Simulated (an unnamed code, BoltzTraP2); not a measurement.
## Carriers in ZnGeS2 (invented, CuAu-ordered zincblende type)

How do electrons and holes move in ZnGeS2 (invented, CuAu-ordered zincblende type)? Find the band edges, their curvature and the transport coefficients against doping.

Program: the unnamed code. Level of theory: DFT LDA, scalar-relativistic, plane waves, PAW. Results are calculated unless marked as measured.

## (1) Starting point

It takes space group P-4m2 (No. 115, tetragonal). Conventional cell: a = 3.740 Å, b = 3.740 Å, c = 5.289 Å, α = 90.00°, β = 90.00°, γ = 90.00°. Nearest to Zn lie 4 S at 2.29 Å. Nearest to Ge lie 4 S at 2.29 Å. Nearest to S lie 2 Zn at 2.29 Å and 2 Ge at 2.29 Å. Farther neighbours and most contacts between anions are not listed.

## (2) A first look on a coarse mesh

A cheap first run: it tells metal from semiconductor and sets the mesh and the occupations of what follows.

Contents of input.yaml:

```yaml
crystal:
  lattice:
    - [3.73955, 0.0, 0.0]
    - [0.0, 3.73955, 0.0]
    - [0.0, 0.0, 5.28853]
  atoms:
    - { symbol: Zn, position: [0.0, 0.0, 0.0] }
    - { symbol: Ge, position: [0.5, 0.5, 0.5] }
    - { symbol: S, position: [0.0, 0.5, 0.25] }
    - { symbol: S, position: [0.5, 0.0, 0.75] }
kpoints:
  mp_grid: { grid: [6, 6, 4] }
hamiltonian:
  xc: lda
scf:
  occupations: { method: gaussian, width: 0.1 }
output:
  forces: true
  stress: true
  eigenvalues: true
```

On the command line:

```bash
$ dft run input.yaml --threads 2 --pin off --max-ram 5120MiB --backend cpu --events-out ev --progress --plain --runs-dir out
```

Numbers of over 12 decimals in the logs are rounded to 6 here.

Output:

```text
Engine: dft, x86_64-unknown-linux-gnu
Pseudopotentials: kind: paw
Pseudopotential: Zn, paw, valence charge 12, recommended cutoff 420 eV (normal), Zn.paw
Pseudopotential: Ge, paw, valence charge 14, recommended cutoff 420 eV (normal), Ge.paw
Pseudopotential: S, paw, valence charge 6, recommended cutoff 420 eV (normal), S.paw
Functional definition: SPW92
  exchange = slater_x
  correlation = pw_c
Crystal: 4 atoms, lattice volume = 73.956 Å³
Basis set: ecut = 420 eV, 1465 PW (Γ)
Bands: 23, of which v1, the nominal top of the filled ones, is band 19 counted from 1 (18 counted from 0)
Symmetry: 8 space group operations
Space group: P-4m2 (ITA 115), of the structure as read, at distance tolerance 4.2e-5 Å
k-points: 30 of 144 (time reversal used)
Non-local potential: Zn, projectors of the file, l = 0: 2, l = 1: 2, l = 2: 3, l = 3: 1
Non-local potential: Ge, projectors of the file, l = 0: 2, l = 1: 2, l = 2: 3, l = 3: 1
Non-local potential: S, projectors of the file, l = 0: 2, l = 1: 2, l = 2: 2
PAW form: soft (Blöchl's): semilocal exchange-correlation on the pseudo side does not see the compensation charge
PAW frozen core: Zn, regenerated for the run's functional, and the local potential with it (the file was generated under x = pbe(κ = 0.804, μ = 0.219515), c = pbe(β = 0.066725))
PAW frozen core: Ge, regenerated for the run's functional, and the local potential with it (the file was generated under x = pbe(κ = 0.804, μ = 0.219515), c = pbe(β = 0.066725))
PAW frozen core: S, regenerated for the run's functional, and the local potential with it (the file was generated under x = pbe(κ = 0.804, μ = 0.219515), c = pbe(β = 0.066725))
PAW one-centre angular grid: Zn, 590 points (default); XC on 64 Gauss nodes
PAW one-centre angular grid: Ge, 590 points (default); XC on 64 Gauss nodes
PAW one-centre angular grid: S, 110 points (default); XC on 64 Gauss nodes
Initial density: superposition of atomic densities (neutral atoms: chi_scale 0, normalization atom), corrected by the library's trained network
Initial wavefunctions: pseudopotential atomic-orbital guess
Functional: x = slater, c = lda
SCF iter   1: F=—  HF=-9201.186532 eV  |F-HF|=—  |Δ(HF+E_count)|=         —  Δρ=6.85e-3  dr2=4.41e-2  ethr=1.77e-3  ⟨swp⟩=5.1  Hψ=3202  notcnv=0
preconditioner: auto → Kerker (q_TF=auto, 2.442 Å⁻¹)  [metal: Δε(μ)=0.070 eV  Ē_g=14.915 eV  σ=0.100 eV  W_gap=0.37  n_scr=20 (ndim 8)  ℏωp=26.6 eV  f_vac=0.001  D(μ)=1.32/eV (n_scr^D=6)]
SCF iter   2: F=—  HF=-9201.175341 eV  |F-HF|=—  |Δ(HF+E_count)|=   1.12e-2  Δρ=4.20e-3  dr2=1.58e-2  ethr=1.16e-4  ⟨swp⟩=1.0  Hψ=930  notcnv=0
SCF iter   3: F=—  HF=-9201.171645 eV  |F-HF|=—  |Δ(HF+E_count)|=   3.70e-3  Δρ=2.50e-3  dr2=3.86e-3  ethr=4.16e-5  ⟨swp⟩=2.0  Hψ=1255  notcnv=0
SCF iter   4: F=—  HF=-9201.169314 eV  |F-HF|=—  |Δ(HF+E_count)|=   2.33e-3  Δρ=7.44e-4  dr2=7.43e-4  ethr=1.02e-5  ⟨swp⟩=2.0  Hψ=1262  notcnv=0
SCF iter   5: F=—  HF=-9201.169349 eV  |F-HF|=—  |Δ(HF+E_count)|=   3.46e-5  Δρ=7.01e-4  dr2=3.17e-4  ethr=1.95e-6  ⟨swp⟩=2.0  Hψ=1302  notcnv=0
SCF iter   6: F=—  HF=-9201.169114 eV  |F-HF|=—  |Δ(HF+E_count)|=   2.35e-4  Δρ=2.96e-4  dr2=7.99e-5  ethr=8.33e-7  ⟨swp⟩=2.0  Hψ=1240  notcnv=0
SCF iter   7: F=—  HF=-9201.169077 eV  |F-HF|=—  |Δ(HF+E_count)|=   3.72e-5  Δρ=9.90e-5  dr2=5.59e-6  ethr=2.10e-7  ⟨swp⟩=2.0  Hψ=1279  notcnv=0
SCF iter   8: F=—  HF=-9201.169071 eV  |F-HF|=—  |Δ(HF+E_count)|=   5.71e-6  Δρ=2.56e-5  dr2=4.34e-7  ethr=1.47e-8  ⟨swp⟩=2.0  Hψ=1248  notcnv=0
SCF iter   9: F=-9201.169071 eV  HF=-9201.169071 eV  |F-HF|=8.33e-8  |Δ(HF+E_count)|=   4.79e-8  Δρ=1.09e-5  dr2=5.78e-8  ethr=2.63e-10  ⟨swp⟩=4.9  Hψ=2610  notcnv=0
SCF 1 converged in 9 iterations: F = -9201.169071 eV  dr2 = 5.78e-8
  greatest PAW one-centre occupation: 0.999 electrons in one spin orbital (limit 2), on the Ge atom at site 1 (counted from 0), in its partial waves of l = 2
SCF converged after 9 iterations
Free energy (F): -9201.169071 eV
Harris-Foulkes:  -9201.169071 eV  (|F-HF|=8.33e-8)
Internal energy: -9201.162082 eV  (E = F + TS)
E sigma→0 (E₀):  -9201.165576 eV
Entropy (-TS):   -0.006989 eV (-1.747 meV/atom)
Fermi energy:    9.634042 eV
--- Per-component energies (eV) ---
  E_band       = -122.284049
  E_kinetic    = 466.150289
  E_local      = -4577.742572  (includes V_loc(G=0)·N_el)
  E_nonlocal   = 1095.346009
  E_hartree    = 1954.860238
  E_xc         = -407.476921
  E_vxc        = -299.311826  (∫ρ·V_xc dr)
  E_paw        = -4830.142925  (= ΣΔE_a)
  E_vpaw       = -716.434704  (= ΣTr[D̂ρ^β])
  E_aug_tail   = -0.000130  (compensation charges beyond the density's cutoff)
  E_ewald      = -2905.927931
  E_core_change = 3.771863  (= ΣΔE_core)
  E_smearing   = -0.006989  (= −TS)
  E_closure    = -0.000000  (closes the sum)
  Σ components = -9201.169071   (vs F -9201.169071, Δ=0.00e0)
--- Forces (eV/Å), atoms counted from 1 ---
  atom   1  Zn    -0.00000000     0.00000000     0.00000000
  atom   2  Ge     0.00000000     0.00000000     0.00000000
  atom   3  S      0.00000000     0.00000000    -1.67281884
  atom   4  S     -0.00000000     0.00000000     1.67281884
  max |Σ_I F_I| component: 2.78e-17 eV/Å
--- Stress (GPa, compression-positive) ---
       15.879987       0.000000      -0.000000
        0.000000      15.879987       0.000000
       -0.000000       0.000000      12.149367
  P = ⅓ Tr σ = 14.6364 GPa (146.364 kbar)
--- Band table (eV; the first three rows and the last of 30) ---
  k-point 0: bands = [... 15 lower, 6.2280, 6.3303, 6.3303, 7.1246, 8.6914, 9.9120, 11.4902, 11.4902]
  k-point 1: bands = [... 15 lower, 4.7271, 5.8688, 5.8688, 8.2173, 8.9313, 10.4738, 11.5018, 12.1849]
  k-point 2: bands = [... 15 lower, 4.1283, 5.3241, 5.3241, 8.7379, 9.0680, 11.0830, 11.5571, 13.1637]
  k-point 29: bands = [... 15 lower, 3.1596, 3.1596, 3.4200, 10.4363, 11.5083, 11.5083, 13.1039, 13.7192]
```

Run time: 1.9 s. Hardware: 2 threads of Intel Xeon 6975P-C (Granite Rapids), shared host; peak memory 0.38 GiB.

This step gave:

* free energy: -9201.1691 eV
* energy at zero smearing: -9201.1656 eV
* smearing term TS: 0.006989 eV
* pressure: 14.64 GPa
* energy per atom: -2300.2914 eV
* volume per atom: 18.49 Å³
* gap on the ground-state mesh: 0 eV

Force by atom:

```tsv
atom	x (eV/Å)	y (eV/Å)	z (eV/Å)	size
Zn1	0.00	0.00	0.00	0.00
Ge2	0.00	0.00	0.00	0.00
S3	0.00	0.00	-1.67	1.67
S4	0.00	0.00	1.67	1.67
```

The cell starts compressed (14.6 GPa), and the mesh shows no gap.

## (3) Rough relaxation

The start is far from rest, so a rough relaxation on the coarse mesh comes first.

input.yaml, as its differences from that of step 2:

```diff
@@ -20 +20,6 @@
   eigenvalues: true
+relax:
+  adjacent_minimum: "off"
+  f_tol: 0.05
+  max_steps: 80
+  cell: { stress_tol: 0.5 }
```

Output:

```text
[...]
Crystal: 4 atoms, lattice volume = 73.956 Å³
Basis set: ecut = 420 eV, 1465 PW (Γ)
Bands: 23, of which v1, the nominal top of the filled ones, is band 19 counted from 1 (18 counted from 0)
Symmetry: 8 space group operations
[...]
k-points: 30 of 144 (time reversal used)
[...]
SCF iter   1: F=—  HF=-9201.186532 eV  |F-HF|=—  |Δ(HF+E_count)|=         —  Δρ=6.85e-3  dr2=4.41e-2  ethr=1.77e-3  ⟨swp⟩=5.1  Hψ=3202  notcnv=0
[...]
SCF iter   9: F=-9201.169071 eV  HF=-9201.169071 eV  |F-HF|=8.33e-8  |Δ(HF+E_count)|=   4.78e-8  Δρ=1.09e-5  dr2=5.79e-8  ethr=2.63e-10  ⟨swp⟩=4.9  Hψ=2610  notcnv=0
SCF 1 converged in 9 iterations: F = -9201.169071 eV  dr2 = 5.79e-8
[...]
relax step   1: F+E_penalty+E_count = -9201.16907083 eV  Δ(F+E_penalty+E_count) = +0.000e0 eV  max|allowed force component| = 1.673e0 eV/Å  Δτ_max = 0.0000 Å  P = +14.636 GPa  Ω = 73.956 Å³  (9 SCF iters, dr2 threshold 1.00e-7 eV, accepted)
Crystal: 4 atoms, lattice volume = 81.310 Å³
Basis set: ecut = 420 eV, 1593 PW (Γ)
[...]
iter 1 solved again at ethr=6.03e-5 eV; its pass at ethr=3.10e-3 eV (dr2=2.29e-2 eV) is discarded
[...]
SCF iter   7: F=-9201.868798 eV  HF=-9201.868798 eV  |F-HF|=7.10e-8  |Δ(HF+E_count)|=   5.38e-7  Δρ=1.61e-5  dr2=2.16e-7  ethr=1.05e-9  ⟨swp⟩=3.8  Hψ=3333  notcnv=0
SCF 2 converged in 7 iterations: F = -9201.868798 eV  dr2 = 2.16e-7
relax step   2: F+E_penalty+E_count = -9201.86879835 eV  Δ(F+E_penalty+E_count) = -6.997e-1 eV  max|allowed force component| = 9.487e-1 eV/Å  Δτ_max = 0.0772 Å  P = +6.070 GPa  Ω = 81.310 Å³  energy of the carried Pulay correction = -2.004e-3 eV  (7 SCF iters, dr2 threshold 4.00e-7 eV, accepted)
Crystal: 4 atoms, lattice volume = 87.944 Å³
Basis set: ecut = 420 eV, 1731 PW (Γ)
[...]
SCF iter   8: F=-9202.119495 eV  HF=-9202.119495 eV  |F-HF|=1.57e-8  |Δ(HF+E_count)|=   8.85e-8  Δρ=6.68e-6  dr2=3.87e-8  ethr=1.05e-9  ⟨swp⟩=6.8  Hψ=3223  notcnv=0
SCF 3 converged in 8 iterations: F = -9202.119495 eV  dr2 = 3.87e-8
[...]
relax step   3: F+E_penalty+E_count = -9202.11949455 eV  Δ(F+E_penalty+E_count) = -2.507e-1 eV  max|allowed force component| = 2.957e-1 eV/Å  Δτ_max = 0.0897 Å  P = +0.738 GPa  Ω = 87.944 Å³  energy of the carried Pulay correction = -3.657e-3 eV  (8 SCF iters, dr2 threshold 4.00e-7 eV, accepted)
[...]
relax step   4: F+E_penalty+E_count = -9202.16472189 eV  Δ(F+E_penalty+E_count) = -4.523e-2 eV  max|allowed force component| = 3.331e-2 eV/Å  Δτ_max = 0.0291 Å  P = -0.148 GPa  Ω = 89.300 Å³  energy of the carried Pulay correction = -3.979e-3 eV  (7 SCF iters, dr2 threshold 4.00e-7 eV, accepted)
[...]
relax step   5: F+E_penalty+E_count = -9202.17876518 eV  Δ(F+E_penalty+E_count) = -1.404e-2 eV  max|allowed force component| = 1.412e-1 eV/Å  Δτ_max = 0.0130 Å  P = -0.628 GPa  Ω = 89.736 Å³  energy of the carried Pulay correction = -4.081e-3 eV  (6 SCF iters, dr2 threshold 4.00e-7 eV, accepted)
[...]
relax step   6: F+E_penalty+E_count = -9202.18424987 eV  Δ(F+E_penalty+E_count) = -5.485e-3 eV  max|allowed force component| = 7.468e-2 eV/Å  Δτ_max = 0.0176 Å  P = -0.506 GPa  Ω = 89.222 Å³  energy of the carried Pulay correction = -3.960e-3 eV  (6 SCF iters, dr2 threshold 4.00e-7 eV, accepted)
[...]
relax step   7: F+E_penalty+E_count = -9202.18617029 eV  Δ(F+E_penalty+E_count) = -1.920e-3 eV  max|allowed force component| = 8.574e-4 eV/Å  Δτ_max = 0.0064 Å  P = +0.065 GPa  Ω = 88.508 Å³  energy of the carried Pulay correction = -3.792e-3 eV  (6 SCF iters, dr2 threshold 4.00e-7 eV, accepted)
[...]
SCF iter   6: F=-9202.196176 eV  HF=-9202.196176 eV  |F-HF|=1.82e-12  |Δ(HF+E_count)|=   7.41e-9  Δρ=1.04e-6  dr2=7.77e-10  ethr=1.05e-11  ⟨swp⟩=4.0  Hψ=2363  notcnv=0
SCF 8 converged in 6 iterations: F = -9202.196176 eV  dr2 = 7.77e-10
relax step   8: F+E_penalty+E_count = -9202.19617650 eV  Δ(F+E_penalty+E_count) = -1.001e-2 eV  max|allowed force component| = 2.097e-3 eV/Å  Δτ_max = 0.0000 Å  P = +0.229 GPa  Ω = 88.508 Å³  stress off target by 4.21e-1 GPa  SCF on the basis re-selected at this cell (its energy is not comparable with the rows above)  (6 SCF iters)
basis re-selected at this cell: Δ(F+E_penalty+E_count) = -1.001e-2 eV, ΔP = +0.164 GPa vs the last step (what re-selecting the basis moved, of the pressure what is left beyond the Pulay correction that the steps carried, after the strain that the cell walked since its last selection, with what the two solves' SCF thresholds leave and, on support functions, any second-order correction that the steps lacked; it is no measure of the basis error at this ecutwfc). The dense FFT grid was sized anew with the basis: this SCF ran on 27×27×40 points, the steps before it on 25×25×36, so part of this shift can come from that change (see relax.cell in the input reference). [rest of the remark cut]
SCF converged after 6 iterations
Free energy (F): -9202.196176 eV
[...]
Internal energy: -9202.196078 eV  (E = F + TS)
E sigma→0 (E₀):  -9202.196127 eV
Entropy (-TS):   -0.000098 eV (-0.025 meV/atom)
Fermi energy:    6.492793 eV
[...]
--- Forces (eV/Å), atoms counted from 1 ---
  atom   1  Zn    -0.00000000    -0.00000000     0.00000000
  atom   2  Ge     0.00000000     0.00000000    -0.00000000
  atom   3  S     -0.00000000    -0.00000000    -0.00209728
  atom   4  S     -0.00000000    -0.00000000     0.00209728
  max |Σ_I F_I| component: 2.57e-16 eV/Å
--- Stress (GPa, compression-positive) ---
        0.132790       0.000000       0.000000
        0.000000       0.132790       0.000000
        0.000000       0.000000       0.421462
  P = ⅓ Tr σ = 0.2290 GPa (2.290 kbar)
--- Band table (eV; the first three rows and the last of 30) ---
  k-point 0: bands = [... 15 lower, 4.0620, 4.0748, 4.6061, 4.6061, 7.4330, 8.2434, 8.6937, 8.6937]
  k-point 1: bands = [... 15 lower, 2.8611, 4.2403, 4.2403, 5.5179, 7.4903, 8.4873, 9.1528, 9.1528]
  k-point 2: bands = [... 15 lower, 3.1923, 3.7540, 3.7540, 6.3196, 7.2400, 9.0393, 9.0875, 9.6663]
  k-point 29: bands = [... 15 lower, 1.8779, 1.8779, 2.3000, 6.3305, 8.3212, 8.3212, 10.1424, 10.7354]
--- Relaxed structure (7 steps of the walk, 7 accepted, 1 SCFs on fresh bases) ---
  F+E_penalty+E_count = -9202.19617650 eV   max|allowed force component| = 2.097e-3 eV/Å   (the final SCF, on the basis selected at the relaxed cell)
  cell:  # Å, volume = 88.5077 Å³
    - [3.868876, 0, 0]
    - [0, 3.868876, 0.0]
    - [0, 0.0, 5.913045]
  atoms:
    - { symbol: Zn, position: [0, 0, 0] }
    - { symbol: Ge, position: [0.5, 0.5, 0.5] }
    - { symbol: S, position: [0, 0.5, 0.213287] }
    - { symbol: S, position: [0.5, 0, 0.786713] }
```

The job ended after 18 s (2 threads; peak memory 0.42 GiB).

The steps of the relaxation:

```tsv
step	energy less that of the first step (eV)	largest force component (eV/Å)	pressure (GPa)	volume (Å³)
1	0.0000	1.6728	14.64	73.96
2	-0.6997	0.9487	6.07	81.31
3	-0.9504	0.2957	0.74	87.94
4	-0.9957	0.0333	-0.15	89.30
5	-1.0097	0.1412	-0.63	89.74
6	-1.0152	0.0747	-0.51	89.22
7	-1.0171	0.0009	0.06	88.51
8*	-1.0271	0.0021	0.23	88.51
```

Relaxation steps marked * repeat the geometry before them on a plane-wave basis chosen anew for their cell, so energy and pressure can jump there.

Forces are held to the 8 operations that the run works with; a distortion that breaks them can't arise in this run.

```tsv
conventional cell, symmetrised	before	after	change
a (Å)	3.740	3.869	+3.5 %
b (Å)	3.740	3.869	+3.5 %
c (Å)	5.289	5.913	+11.8 %
volume (Å³/atom)	18.49	22.13	+19.7 %
```

The atoms that moved most (Å, as changes of fractional coordinates times the final cell):

```tsv
atom	dx	dy	dz	length
S4	0.000	0.000	0.217	0.217
S3	0.000	0.000	-0.217	0.217
```

The relaxed structure:

```cif
data_structure
_symmetry_space_group_name_H-M 'P 1'
_symmetry_Int_Tables_number 1
_cell_length_a 3.8689
_cell_length_b 3.8689
_cell_length_c 5.9130
_cell_angle_alpha 90.000
_cell_angle_beta 90.000
_cell_angle_gamma 90.000
_cell_volume 88.51
loop_
_atom_site_label
_atom_site_type_symbol
_atom_site_fract_x
_atom_site_fract_y
_atom_site_fract_z
_atom_site_occupancy
Zn1 Zn 0.00000 0.00000 0.00000 1
Ge2 Ge 0.50000 0.50000 0.50000 1
S3 S 0.00000 0.50000 0.21329 1
S4 S 0.50000 0.00000 0.78671 1
```

A gap read on the k-mesh alone can miss the band edges.

Numbers from this step:

```yaml
free_energy: -9202.1962 eV
pressure: 0.2290 GPa
energy_per_atom: -2300.5490 eV
volume_per_atom: 22.13 Å³
vbm_k: -0.5, -0.5, -0.5
cbm_k: -0.5, -0.5, 0
gap_on_the_ground_state_mesh: 0.3289 eV
direct_gap_on_the_ground_state_mesh: 0.9203 eV
```

The relaxation ends with a largest force component of 0.0021 eV/Å and a pressure of 0.23 GPa.

(Continued in part 2 of 3.)

[Launcher and loader lines and one remark on files are left out of these logs.]

[Logs are printed without paths, hosts, clocks, repeated set-up lines and the standing remarks that a program may print on its own settings, such as how far it seeks lower states.]

[Hosts, paths, dates, database ids (printed as entryN), source tags and the programs' standing remarks are cut or masked in the printed files.]
